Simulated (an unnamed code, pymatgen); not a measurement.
## What does Ni₃RhC look like in a diffractometer?

Space group Pm-3m (no. 221), a = 3.7360 Å.

| site | atom | x | y | z |
| --- | --- | --- | --- | --- |
| 1b | Rh | 1/2 | 1/2 | 1/2 |
| 3d | Ni | 0 | 0 | 1/2 |
| 1a | C | 0 | 0 | 0 |

A made-up structure: cell and coordinates come from a PBEsol relaxation of a made-up starting structure.

Predict the lines for X-rays of λ = 0.4138 Å, 1° to 40° (lines of intensity 1 or more), with isotropic B of 1.02 Å² (Rh), 1.17 Å² (Ni) and 2.3 Å² (C).

| 2θ (°) | d (Å) | I | hkl |
| --- | --- | --- | --- |
| 6.349 | 3.7360 | 3.2 | 100 |
| 8.984 | 2.6417 | 8.2 | 110 |
| 11.009 | 2.1570 | 100.0 | 111 |
| 12.718 | 1.8680 | 53.8 | 200 |
| 14.227 | 1.6708 | 2.0 | 210 |
| 15.593 | 1.5252 | 3.1 | 211 |
| 18.024 | 1.3209 | 30.8 | 220 |
| 19.127 | 1.2453 | 1.1 | 221, 300 |
| 20.172 | 1.1814 | 1.2 | 310 |
| 21.168 | 1.1264 | 28.9 | 311 |
| 22.121 | 1.0785 | 8.6 | 222 |
| 23.918 | 0.9985 | 1.3 | 321 |
| 25.597 | 0.9340 | 3.2 | 400 |
| 27.938 | 0.8571 | 7.5 | 331 |
| 28.679 | 0.8354 | 7.1 | 420 |
| 31.484 | 0.7626 | 4.2 | 422 |
| 33.449 | 0.7190 | 3.7 | 511, 333 |
| 38.251 | 0.6315 | 2.4 | 531 |
| 38.815 | 0.6227 | 1.5 | 442, 600 |

The strongest lines are 111 at 11.01°, 200 at 12.72° and 220 at 18.02°. These are simulated lines (pymatgen; kinematic powder X-ray diffraction, neutral independent atoms without anomalous dispersion, Lorentz-polarisation factor of an unpolarised beam without monochromator).

Intensity goes as |F|² × multiplicity × Lorentz-polarisation factor, with F = Σ f exp(−B s²) × Σ exp 2πi(hx + ky + lz) over the elements, s = sin θ/λ (f in electrons):

| hkl | s (Å⁻¹) | Rh: f·T × phase sum | Ni: f·T × phase sum | C: f·T × phase sum | abs F | m | LP | I |
| --- | --- | --- | --- | --- | --- | --- | --- | --- |
| 111 | 0.232 | 32.34 × (-1.00) | 19.74 × (-3.00) | 2.79 × (1.00) | 88.8 | 8 | 214.4 | 100.0 |
| 220 | 0.379 | 23.81 × (1.00) | 13.72 × (3.00) | 1.46 × (1.00) | 66.4 | 12 | 78.6 | 30.8 |
| 331 | 0.583 | 14.93 × (-1.00) | 7.51 × (-3.00) | 0.72 × (1.00) | 36.7 | 24 | 31.5 | 7.5 |

For 111, |F| is 94 % of what all atoms in phase would give; for 331 it is 96 %.

Q: Which lines appear with neutrons of λ = 1.1545 Å between 1° and 115°, and how strong are they (lines of intensity 0.5 or more; isotropic B of 0.27 Å² (Rh), 0.39 Å² (Ni) and 0.4 Å² (C))?

| 2θ (°) | d (Å) | I | hkl |
| --- | --- | --- | --- |
| 17.777 | 3.7360 | 25.9 | 100 |
| 25.243 | 2.6417 | 1.1 | 110 |
| 31.046 | 2.1570 | 85.6 | 111 |
| 36.001 | 1.8680 | 99.8 | 200 |
| 40.425 | 1.6708 | 20.4 | 210 |
| 44.479 | 1.5252 | 0.7 | 211 |
| 51.828 | 1.3209 | 100.0 | 220 |
| 55.231 | 1.2453 | 14.1 | 221, 300 |
| 61.655 | 1.1264 | 70.8 | 311 |
| 64.721 | 1.0785 | 44.9 | 222 |
| 67.711 | 1.0362 | 7.8 | 320 |
| 70.638 | 0.9985 | 0.7 | 321 |
| 76.347 | 0.9340 | 25.7 | 400 |
| 79.147 | 0.9061 | 12.0 | 410, 322 |
| 84.676 | 0.8571 | 42.9 | 331 |
| 87.418 | 0.8354 | 84.7 | 420 |
| 90.155 | 0.8153 | 9.9 | 421 |
| 98.392 | 0.7626 | 74.0 | 422 |
| 101.169 | 0.7472 | 5.4 | 430, 500 |
| 103.972 | 0.7327 | 0.7 | 431, 510 |
| 106.810 | 0.7190 | 45.0 | 511, 333 |
| 112.624 | 0.6938 | 12.0 | 432, 520 |

The strongest lines are 220 at 51.83°, 200 at 36.00° and 111 at 31.05°. These are simulated lines (pymatgen; kinematic powder neutron diffraction, constant wavelength, bound coherent scattering lengths of natural elements, Lorentz factor 1/(sin² θ cos θ), nuclear scattering alone).

Scattering powers: Rh Z = 45, b = 5.88 fm, Ni Z = 28, b = 10.3 fm and C Z = 6, b = 6.646 fm.

What the underlying runs cost (Ni3RhC), all on 4 threads of Intel Xeon Platinum 8488C (Sapphire Rapids), shared host:

| program | run | level | atoms | k-mesh | cutoff | wall time |
| --- | --- | --- | --- | --- | --- | --- |
| pymatgen | X-ray powder pattern | – | – | – | – | 1.1 s |
| pymatgen | neutron powder pattern | – | – | – | – | 1.2 s |
| unnamed code | cell relaxation | PBEsol, spin-polarised | 5 | 8×8×8 | 420 eV | 23 s |

[A formula made up here can match a known compound.]
